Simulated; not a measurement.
**Cu(111) with 4 thermally displaced layers, 2x2: scattering by thermal displacements**

Wanted: the phonon-limited resistivity of Cu at 80 K by the Landauer route. The measured value for the pure metal at this temperature is 0.215 µΩ cm (CRC Handbook of Chemistry and Physics, 84th ed., 2003, Electrical Resistivity of Pure Metals).

Program: an electronic-structure code. Level of theory: plane-wave DFT, PBE, PAW files; ballistic transport by layer matching (Landauer), zero bias; PAW set soft_1. Results are calculated unless marked as measured.

**1. The starting structure**

The cell holds 40 atoms: 40 Cu. Its edges and angles: a = 5.112 Å, b = 5.112 Å, c = 20.923 Å, α = 93.5°, β = 86.5°, γ = 120.0°. It derives from Cu. Regions: lead, 24 atoms (24 Cu); scattering region, 16 atoms (16 Cu). The structure is stacked along c, and the current runs across the ab planes.

**2. With 4 displaced layers**

Each atom of 4 layers is moved at random, by amounts drawn from a normal law 0.0473 Å wide in each direction from the Debye model (343 K) at 80 K. The layers about the cell's end stay perfect and serve as the lead. Disorder leaves little or no symmetry, which makes such runs dear. Energies from -0.05 to 0.05 eV in steps of 0.05 eV are too few for the program's thermal sum, so it prints no conductance; for a metal the transmission near the Fermi level serves, at a fraction of the cost.

File input.yaml:

```yaml
crystal:
  lattice:
    - [5.1123254594, 0.0, 0.0]
    - [-2.5561627297, 4.4274037203, 0.0]
    - [1.2780813649, -0.73790062, 20.8709812911]
  atoms:
    - { symbol: Cu, position: [0.9916666667, 0.0083333333, 0.05] }
    - { symbol: Cu, position: [0.9916666667, 0.5083333333, 0.05] }
    - { symbol: Cu, position: [0.4916666667, 0.0083333333, 0.05] }
    - { symbol: Cu, position: [0.4916666667, 0.5083333333, 0.05] }
    - { symbol: Cu, position: [0.1416666667, 0.3583333333, 0.15] }
    - { symbol: Cu, position: [0.1416666667, 0.8583333333, 0.15] }
    - { symbol: Cu, position: [0.6416666667, 0.3583333333, 0.15] }
    - { symbol: Cu, position: [0.6416666667, 0.8583333333, 0.15] }
    - { symbol: Cu, position: [0.2916666667, 0.2083333333, 0.25] }
    - { symbol: Cu, position: [0.2916666667, 0.7083333333, 0.25] }
    - { symbol: Cu, position: [0.7916666667, 0.2083333333, 0.25] }
    - { symbol: Cu, position: [0.7916666667, 0.7083333333, 0.25] }
    - { symbol: Cu, position: [0.948788233, 0.0733320153, 0.3527773079] }
    - { symbol: Cu, position: [0.9355489765, 0.5549486928, 0.3488040475] }
    - { symbol: Cu, position: [0.4463591682, 0.0580162867, 0.3516937173] }
    - { symbol: Cu, position: [0.4329740739, 0.5750434038, 0.3497813202] }
    - { symbol: Cu, position: [0.0973788526, 0.4067301489, 0.4491403157] }
    - { symbol: Cu, position: [0.1004376819, 0.9170708948, 0.4495407217] }
    - { symbol: Cu, position: [0.5942462211, 0.4153345538, 0.4480263229] }
    - { symbol: Cu, position: [0.58001133, 0.9123022763, 0.4484793536] }
    - { symbol: Cu, position: [0.2197139812, 0.2494543131, 0.548939626] }
    - { symbol: Cu, position: [0.2226290305, 0.7423926363, 0.5500830838] }
    - { symbol: Cu, position: [0.7490082298, 0.255560092, 0.5483137425] }
    - { symbol: Cu, position: [0.7491779304, 0.7658872455, 0.549319664] }
    - { symbol: Cu, position: [0.9023615576, 0.1194035265, 0.6495306836] }
    - { symbol: Cu, position: [0.8858998878, 0.612143303, 0.6505613611] }
    - { symbol: Cu, position: [0.3952232631, 0.0943510167, 0.6484996561] }
    - { symbol: Cu, position: [0.3745908669, 0.5898443782, 0.6502867165] }
    - { symbol: Cu, position: [0.0416666667, 0.4583333333, 0.75] }
    - { symbol: Cu, position: [0.0416666667, 0.9583333333, 0.75] }
    - { symbol: Cu, position: [0.5416666667, 0.4583333333, 0.75] }
    - { symbol: Cu, position: [0.5416666667, 0.9583333333, 0.75] }
    - { symbol: Cu, position: [0.1916666667, 0.3083333333, 0.85] }
    - { symbol: Cu, position: [0.1916666667, 0.8083333333, 0.85] }
    - { symbol: Cu, position: [0.6916666667, 0.3083333333, 0.85] }
    - { symbol: Cu, position: [0.6916666667, 0.8083333333, 0.85] }
    - { symbol: Cu, position: [0.8416666667, 0.1583333333, 0.95] }
    - { symbol: Cu, position: [0.8416666667, 0.6583333333, 0.95] }
    - { symbol: Cu, position: [0.3416666667, 0.1583333333, 0.95] }
    - { symbol: Cu, position: [0.3416666667, 0.6583333333, 0.95] }
kpoints:
  mp_grid: { grid: [5, 5, 1] }
hamiltonian:
  xc: pbe
  pseudopotentials: { kind: paw, paw: { folder: soft_1 } }
scf:
  occupations: { method: fermi_dirac, width: 0.1 }
output:
  transmission:
    leads: [[0, 4]]
    kmesh: [10, 10]
    e_range: [-0.05, 0.05]
    de: 0.05
  write_potential: true
  write_density: true
  volumetric_format: npy
```

Launch:

```sh
> dft run input.yaml --threads 4 --pin off --max-ram 15360MiB --backend cpu --events-out ev --progress --plain --runs-dir out
```

Numbers of over 12 decimals in the logs are rounded to 6 here.

What it wrote:

```text
Engine: dft, x86_64-unknown-linux-gnu
Pseudopotentials: kind: paw
Pseudopotential: Cu, paw, valence charge 19, recommended cutoff 420 eV (normal), soft_1/Cu.paw
Functional definition: PBE
  parameter kappa = 0.804
  parameter beta = 0.066725
  exchange = pbe_x(kappa = kappa, mu = beta*pi^2/3)
  correlation = pbe_c(beta = beta)
Crystal: 40 atoms, lattice volume = 472.401 Å³
Basis set: ecut = 420 eV, 9295 PW (Γ)
Bands: 456, of which v1, the nominal top of the filled ones, is band 380 counted from 1 (379 counted from 0)
Symmetry: 1 space group operations
Space group: P1 (ITA 1), of the structure as read, at distance tolerance 7.8e-5 Å
k-points: 13 of 25 (time reversal used)
Non-local potential: Cu, projectors of the file, l = 0: 3, l = 1: 2, l = 2: 3, l = 3: 1
PAW form: soft (Blöchl's): semilocal exchange-correlation on the pseudo side does not see the compensation charge
PAW one-centre angular grid: Cu, 590 points (default); XC on 64 Gauss nodes
Initial density: superposition of atomic densities (chi_scale 0.1, normalization cell)
Initial wavefunctions: pseudopotential atomic-orbital guess
Functional: x = pbe(κ = 0.804, μ = 0.219515), c = pbe(β = 0.066725)
SCF iter   1: F=—  HF=-265043.658336 eV  |F-HF|=—  |Δ(HF+E_count)|=         —  Δρ=2.68e-1  dr2=2.03e2  ethr=3.10e-3  ⟨swp⟩=5.0  Hψ=18232  notcnv=0  defer=16
preconditioner: auto → Kerker (q_TF=auto, 2.953 Å⁻¹)  [metal: Δε(μ)=0.001 eV  Ē_g=9.107 eV  σ=0.100 eV  W_gap=0.00  n_scr=218 (ndim 8)  ℏωp=35.8 eV  f_vac=0.000  D(μ)=23.57/eV (n_scr^D=228)]
SCF iter   2: F=—  HF=-265013.387807 eV  |F-HF|=—  |Δ(HF+E_count)|=    3.03e1  Δρ=7.37e-2  dr2=2.00e1  ethr=3.10e-3  ⟨swp⟩=2.0  Hψ=10936  notcnv=0  defer=699
SCF iter   3: F=—  HF=-265008.028177 eV  |F-HF|=—  |Δ(HF+E_count)|=    5.36e0  Δρ=4.49e-2  dr2=7.57e0  ethr=2.63e-3  ⟨swp⟩=2.0  Hψ=7042  notcnv=0  defer=701
SCF iter   4: F=—  HF=-265006.648031 eV  |F-HF|=—  |Δ(HF+E_count)|=    1.38e0  Δρ=8.80e-3  dr2=2.21e-1  ethr=9.96e-4  ⟨swp⟩=2.0  Hψ=8203  notcnv=0  defer=701
SCF iter   5: F=—  HF=-265006.984304 eV  |F-HF|=—  |Δ(HF+E_count)|=   3.36e-1  Δρ=2.37e-3  dr2=2.02e-2  ethr=2.90e-5  ⟨swp⟩=2.0  Hψ=9954  notcnv=0  defer=714
SCF iter   6: F=—  HF=-265006.996483 eV  |F-HF|=—  |Δ(HF+E_count)|=   1.22e-2  Δρ=1.40e-3  dr2=8.16e-3  ethr=2.65e-6  ⟨swp⟩=2.0  Hψ=10158  notcnv=0  defer=714
SCF iter   7: F=—  HF=-265006.995849 eV  |F-HF|=—  |Δ(HF+E_count)|=   6.34e-4  Δρ=2.57e-4  dr2=2.34e-4  ethr=1.07e-6  ⟨swp⟩=2.0  Hψ=10068  notcnv=0  defer=714
SCF iter   8: F=—  HF=-265006.995908 eV  |F-HF|=—  |Δ(HF+E_count)|=   5.97e-5  Δρ=8.70e-5  dr2=2.55e-5  ethr=3.08e-8  ⟨swp⟩=1.0  Hψ=5210  notcnv=0  defer=714
SCF iter   9: F=—  HF=-265006.995870 eV  |F-HF|=—  |Δ(HF+E_count)|=   3.85e-5  Δρ=5.58e-5  dr2=1.75e-5  ethr=3.35e-9  ⟨swp⟩=2.0  Hψ=9676  notcnv=0  defer=714
SCF iter  10: F=—  HF=-265006.995868 eV  |F-HF|=—  |Δ(HF+E_count)|=   1.67e-6  Δρ=9.92e-6  dr2=9.69e-7  ethr=2.30e-9  ⟨swp⟩=2.3  Hψ=8153  notcnv=0  defer=714
SCF iter  11: F=-265006.995868 eV  HF=-265006.995868 eV  |F-HF|=1.03e-7  |Δ(HF+E_count)|=   1.14e-7  Δρ=2.34e-6  dr2=9.17e-8  ethr=1.32e-11  ⟨swp⟩=6.9  Hψ=21709  notcnv=0
SCF 1 converged in 11 iterations: F = -265006.995868 eV  dr2 = 9.17e-8
  greatest PAW one-centre occupation: 1.000 electrons in one spin orbital (limit 2), on the Cu atom at site 23 (counted from 0), in its partial waves of l = 0
transmission: 162 of 1560 steps passed
transmission: 315 of 1560 steps passed
[...]
transmission: 1560 of 1560 steps passed
SCF converged after 11 iterations
Free energy (F): -265006.995868 eV
Harris-Foulkes:  -265006.995868 eV  (|F-HF|=1.03e-7)
Internal energy: -265006.489102 eV  (E = F + TS)
E sigma→0 (E₀):  -265006.742485 eV
Entropy (-TS):   -0.506767 eV (-12.669 meV/atom)
Fermi energy:    16.339940 eV
--- Per-component energies (eV) ---
  E_band       = -14693.644922
  E_kinetic    = 10472.107717
  E_local      = -180319.494552  (includes V_loc(G=0)·N_el)
  E_nonlocal   = 35588.866101
  E_hartree    = 76387.171809
  E_xc         = -2761.330881
  E_vxc        = -3565.693617  (∫ρ·V_xc dr)
  E_paw        = -72593.372748  (= ΣΔE_a)
  E_vpaw       = -29643.822752  (= ΣTr[D̂ρ^β])
  E_aug_tail   = 0.040916  (compensation charges beyond the density's cutoff)
  E_ewald      = -131780.477463
  E_smearing   = -0.506767  (= −TS)
  E_closure    = 0.000000  (closes the sum)
  Σ components = -265006.995868   (vs F -265006.995868, Δ=0.00e0)
--- Band table (eV; the first three rows and the last of 13) ---
  k-point 0: bands = [... 376 lower, 16.2383, 16.6690, 16.6790, 16.6955, 16.7103, 17.0260, 17.0469, 17.2729, ... 72 higher]
  k-point 1: bands = [... 376 lower, 15.9589, 16.0629, 16.0977, 16.2607, 16.4032, 16.4359, 16.4666, 16.5473, ... 72 higher]
  k-point 2: bands = [... 376 lower, 16.1304, 16.1564, 16.1830, 16.2105, 16.2838, 16.3882, 16.5288, 16.6654, ... 72 higher]
  k-point 12: bands = [... 376 lower, 15.3338, 15.9978, 16.0735, 16.3091, 16.3359, 16.6132, 16.8487, 17.6130, ... 72 higher]
--- Transmission ---
  basis      : 199 plane waves across, 30 finite elements along
  points     : 52, standing for a mesh of 10 x 10
  energies   : 3 from -0.050000 to 0.050000 eV about the Fermi level, 0.050000 eV apart; the leads are filled to 0.000000 eV, and channels, transmission and decay are at 0.000000 eV
  crystal 0  : Cu4, at the sites [0, 4], period 2.0871 Å, over 12.52 Å; its Hamiltonian steps by up to 1.5 meV
    offset         : up to 0.0000 Å between an atom of the period and one for which it stands
    channels       : 3.210000e0 a spin
    conductance    : none, the energies end too early or step too widely for 300 K: set another output.transmission.e_range or a lower de, or, where they end at an eighth of basis.ecutwfc, a higher one
  junction   : crystal 0 to crystal 0, 0.70 to 19.48 Å
    transmission   : 3.183279e0 a spin
    conductance    : none, the energies end too early or step too widely for 300 K: set another output.transmission.e_range or a lower de, or, where they end at an eighth of basis.ecutwfc, a higher one
```

Elapsed: 4.5 min, on 4 threads of Intel Xeon Platinum 8488C (Sapphire Rapids), shared host; peak memory 5 GiB; 16 min of CPU time.

This step gave:

```yaml
free_energy: -265006.9959 eV
energy_at_zero_smearing: -265006.7425 eV
fermi_energy: 16.34 eV
cell_area: 22.63 Å²
transmission_per_spin_nearest_the_fermi_level: 3.183
open_channels_per_spin_nearest_the_fermi_level: 3.21
step_of_the_lead_s_potential: 1.5 meV
```

Per spin. The transmission, zone mean stays at 3.18 for energy from -0.05 to 0.05 eV.

Per spin. The open channels, zone mean, lead stays at 3.21 for energy from -0.05 to 0.05 eV.

Transmission over k1 and k2. At 0.0000 eV from the Fermi level.

Ten even steps from '_' (2.90) to '@' (3.96):
```
__@@______@@________
____@@____@@________
______@@__@@________
____________________
@@@@@@@@______@@@@@@
____________________
__________@@__@@____
__________@@____@@__
__________@@______@@
@@________@@________
```
Columns: k1 (b1) from -0.5 to 0.4; rows upwards: k2 (b2) from -0.5 to 0.4.

Open channels over k1 and k2. At 0.0000 eV from the Fermi level.

Values, 10 rows by 10 columns:
```
3.00 4.00 3.00 3.00 3.00 4.00 3.00 3.00 3.00 3.00
3.00 3.00 4.00 3.00 3.00 4.00 3.00 3.00 3.00 3.00
3.00 3.00 3.00 4.00 3.00 4.00 3.00 3.00 3.00 3.00
3.00 3.00 3.00 3.00 3.00 3.00 3.00 3.00 3.00 3.00
4.00 4.00 4.00 4.00 3.00 3.00 3.00 4.00 4.00 4.00
3.00 3.00 3.00 3.00 3.00 3.00 3.00 3.00 3.00 3.00
3.00 3.00 3.00 3.00 3.00 4.00 3.00 4.00 3.00 3.00
3.00 3.00 3.00 3.00 3.00 4.00 3.00 3.00 4.00 3.00
3.00 3.00 3.00 3.00 3.00 4.00 3.00 3.00 3.00 4.00
4.00 3.00 3.00 3.00 3.00 4.00 3.00 3.00 3.00 3.00
```
Columns: k1 (b1) from -0.5 to 0.4; rows upwards: k2 (b2) from -0.5 to 0.4.

Over the solved energies the transmission per spin lies between 3.18 and 3.18, out of 3.21 channels of the lead on average (up to 3.21).

**3. With 8 displaced layers**

Each atom of 8 layers is moved at random, by amounts drawn from a normal law 0.0473 Å wide in each direction from the Debye model (343 K) at 80 K. A fresh draw is used; the growth of the resistance with length is what counts.

System of this step: Cu(111) with 8 thermally displaced layers, 2x2. The cell holds 56 atoms: 56 Cu. Cell: a = 5.112 Å, b = 5.112 Å, c = 29.257 Å, α = 87.5°, β = 92.5°, γ = 120.0°. It derives from Cu. Regions: lead, 24 atoms (24 Cu); scattering region, 32 atoms (32 Cu). The structure is stacked along c, and the current runs across the ab planes.

File input.yaml:

```yaml
crystal:
  lattice:
    - [5.1123254594, 0.0, 0.0]
    - [-2.5561627297, 4.4274037203, 0.0]
    - [-1.2780813649, 0.73790062, 29.2193738075]
  atoms:
    - { symbol: Cu, position: [0.005952381, 0.994047619, 0.0357142857] }
    - { symbol: Cu, position: [0.005952381, 0.494047619, 0.0357142857] }
    - { symbol: Cu, position: [0.505952381, 0.994047619, 0.0357142857] }
    - { symbol: Cu, position: [0.505952381, 0.494047619, 0.0357142857] }
    - { symbol: Cu, position: [0.1845238095, 0.3154761905, 0.1071428571] }
    - { symbol: Cu, position: [0.1845238095, 0.8154761905, 0.1071428571] }
    - { symbol: Cu, position: [0.6845238095, 0.3154761905, 0.1071428571] }
    - { symbol: Cu, position: [0.6845238095, 0.8154761905, 0.1071428571] }
    - { symbol: Cu, position: [0.3630952381, 0.1369047619, 0.1785714286] }
    - { symbol: Cu, position: [0.3630952381, 0.6369047619, 0.1785714286] }
    - { symbol: Cu, position: [0.8630952381, 0.1369047619, 0.1785714286] }
    - { symbol: Cu, position: [0.8630952381, 0.6369047619, 0.1785714286] }
    - { symbol: Cu, position: [0.0429782284, 0.9500615394, 0.2522444577] }
    - { symbol: Cu, position: [0.0527377339, 0.4649315853, 0.2506506813] }
    - { symbol: Cu, position: [0.5435603941, 0.9439286352, 0.2509944373] }
    - { symbol: Cu, position: [0.5378922656, 0.4393426108, 0.250562116] }
    - { symbol: Cu, position: [0.2219784612, 0.2882349691, 0.3207173828] }
    - { symbol: Cu, position: [0.2216652171, 0.7836635717, 0.3200092112] }
    - { symbol: Cu, position: [0.725351748, 0.2785068878, 0.32222629] }
    - { symbol: Cu, position: [0.721376159, 0.7912100926, 0.3224088717] }
    - { symbol: Cu, position: [0.400879314, 0.107606053, 0.3948976821] }
    - { symbol: Cu, position: [0.4072195922, 0.5841304189, 0.3942876312] }
    - { symbol: Cu, position: [0.9023416153, 0.1004588622, 0.3912265567] }
    - { symbol: Cu, position: [0.9038574373, 0.5875493524, 0.3937754756] }
    - { symbol: Cu, position: [0.0808015225, 0.9056001391, 0.4637956988] }
    - { symbol: Cu, position: [0.0669736959, 0.4248191749, 0.4667386845] }
    - { symbol: Cu, position: [0.586455476, 0.9037660947, 0.4633544175] }
    - { symbol: Cu, position: [0.5924497981, 0.4393889407, 0.4649679872] }
    - { symbol: Cu, position: [0.2506282925, 0.2472284625, 0.5356873661] }
    - { symbol: Cu, position: [0.2502449479, 0.7360915245, 0.5363415653] }
    - { symbol: Cu, position: [0.7582458399, 0.2431134601, 0.5353551977] }
    - { symbol: Cu, position: [0.74178386, 0.7385246676, 0.5376684812] }
    - { symbol: Cu, position: [0.4254246653, 0.0497254715, 0.6093043747] }
    - { symbol: Cu, position: [0.450717615, 0.5879949137, 0.6072441137] }
    - { symbol: Cu, position: [0.9228720478, 0.0496433763, 0.6092871977] }
    - { symbol: Cu, position: [0.9537494029, 0.556875029, 0.6060947109] }
    - { symbol: Cu, position: [0.1141034111, 0.8781013518, 0.6781331807] }
    - { symbol: Cu, position: [0.1111780749, 0.3886612533, 0.6803448049] }
    - { symbol: Cu, position: [0.6180977886, 0.8968413311, 0.6778912966] }
    - { symbol: Cu, position: [0.6043096286, 0.3644384146, 0.6762228167] }
    - { symbol: Cu, position: [0.2960373191, 0.2018680378, 0.7509393406] }
    - { symbol: Cu, position: [0.3039744216, 0.7222494142, 0.7513150414] }
    - { symbol: Cu, position: [0.8002964434, 0.2073280715, 0.7488689244] }
    - { symbol: Cu, position: [0.7819803621, 0.7034211235, 0.7481699137] }
    - { symbol: Cu, position: [0.4702380952, 0.0297619048, 0.8214285714] }
    - { symbol: Cu, position: [0.4702380952, 0.5297619048, 0.8214285714] }
    - { symbol: Cu, position: [0.9702380952, 0.0297619048, 0.8214285714] }
    - { symbol: Cu, position: [0.9702380952, 0.5297619048, 0.8214285714] }
    - { symbol: Cu, position: [0.1488095238, 0.8511904762, 0.8928571429] }
    - { symbol: Cu, position: [0.1488095238, 0.3511904762, 0.8928571429] }
    - { symbol: Cu, position: [0.6488095238, 0.8511904762, 0.8928571429] }
    - { symbol: Cu, position: [0.6488095238, 0.3511904762, 0.8928571429] }
    - { symbol: Cu, position: [0.3273809524, 0.1726190476, 0.9642857143] }
    - { symbol: Cu, position: [0.3273809524, 0.6726190476, 0.9642857143] }
    - { symbol: Cu, position: [0.8273809524, 0.1726190476, 0.9642857143] }
    - { symbol: Cu, position: [0.8273809524, 0.6726190476, 0.9642857143] }
kpoints:
  mp_grid: { grid: [5, 5, 1] }
hamiltonian:
  xc: pbe
  pseudopotentials: { kind: paw, paw: { folder: soft_1 } }
scf:
  occupations: { method: fermi_dirac, width: 0.1 }
output:
  transmission:
    leads: [[0, 4]]
    kmesh: [10, 10]
    e_range: [-0.05, 0.05]
    de: 0.05
  write_potential: true
  write_density: true
  volumetric_format: npy
```

What it wrote:

```text
[...]
Crystal: 56 atoms, lattice volume = 661.361 Å³
Basis set: ecut = 420 eV, 12983 PW (Γ)
Bands: 639, of which v1, the nominal top of the filled ones, is band 532 counted from 1 (531 counted from 0)
Symmetry: 1 space group operations
[...]
k-points: 13 of 25 (time reversal used)
[...]
SCF iter   1: F=—  HF=-371060.728761 eV  |F-HF|=—  |Δ(HF+E_count)|=         —  Δρ=2.67e-1  dr2=2.83e2  ethr=3.10e-3  ⟨swp⟩=4.8  Hψ=25529  notcnv=0  defer=18
[...]
SCF iter  12: F=-371009.489825 eV  HF=-371009.489825 eV  |F-HF|=1.64e-8  |Δ(HF+E_count)|=   1.70e-8  Δρ=1.41e-6  dr2=2.59e-8  ethr=9.40e-12  ⟨swp⟩=7.0  Hψ=28786  notcnv=0
SCF 1 converged in 12 iterations: F = -371009.489825 eV  dr2 = 2.59e-8
[...]
transmission: 231 of 2288 steps passed
transmission: 459 of 2288 steps passed
[...]
transmission: 2288 of 2288 steps passed
SCF converged after 12 iterations
Free energy (F): -371009.489825 eV
[...]
Internal energy: -371008.774719 eV  (E = F + TS)
E sigma→0 (E₀):  -371009.132272 eV
Entropy (-TS):   -0.715106 eV (-12.770 meV/atom)
Fermi energy:    16.339361 eV
[...]
--- Band table (eV; the first three rows and the last of 13) ---
  k-point 0: bands = [... 528 lower, 16.3091, 16.6063, 16.6437, 16.8687, 16.8859, 16.9095, 16.9291, 17.0842, ... 103 higher]
  k-point 1: bands = [... 528 lower, 16.0829, 16.1982, 16.2200, 16.2406, 16.3171, 16.4140, 16.4430, 16.5178, ... 103 higher]
  k-point 2: bands = [... 528 lower, 16.1243, 16.1446, 16.1841, 16.2742, 16.3112, 16.4224, 16.5812, 16.6079, ... 103 higher]
  k-point 12: bands = [... 528 lower, 15.6324, 15.7149, 16.0223, 16.3884, 16.5242, 16.7628, 16.7849, 16.9703, ... 103 higher]
--- Transmission ---
  basis      : 199 plane waves across, 44 finite elements along
  points     : 52, standing for a mesh of 10 x 10
[...]
channels       : 3.210000e0 a spin
[...]
junction   : crystal 0 to crystal 0, 0.70 to 27.83 Å
    transmission   : 3.155034e0 a spin
[...]
```

Elapsed: 8.6 min, on 4 threads; peak memory 8.5 GiB.

This step gave:

```
free energy                                   : -371009.4898 eV
energy at zero smearing                       : -371009.1323 eV
transmission per spin nearest the Fermi level : 3.155
step of the lead's potential                  : 2.1 meV
```

Per spin. The transmission, zone mean stays at 3.15 for energy from -0.05 to 0.05 eV.

Over the solved energies the transmission per spin lies between 3.15 and 3.16, out of 3.21 channels of the lead on average (up to 3.21).

(Part 1 of 2 ends here.)

[Logs are printed without paths, hosts, clocks, repeated set-up lines and the standing remarks that a program may print on its own settings, such as how far it seeks lower states.]

[Hosts, paths, dates, database ids (printed as entryN), source tags and the programs' standing remarks are cut or masked in the printed files.]
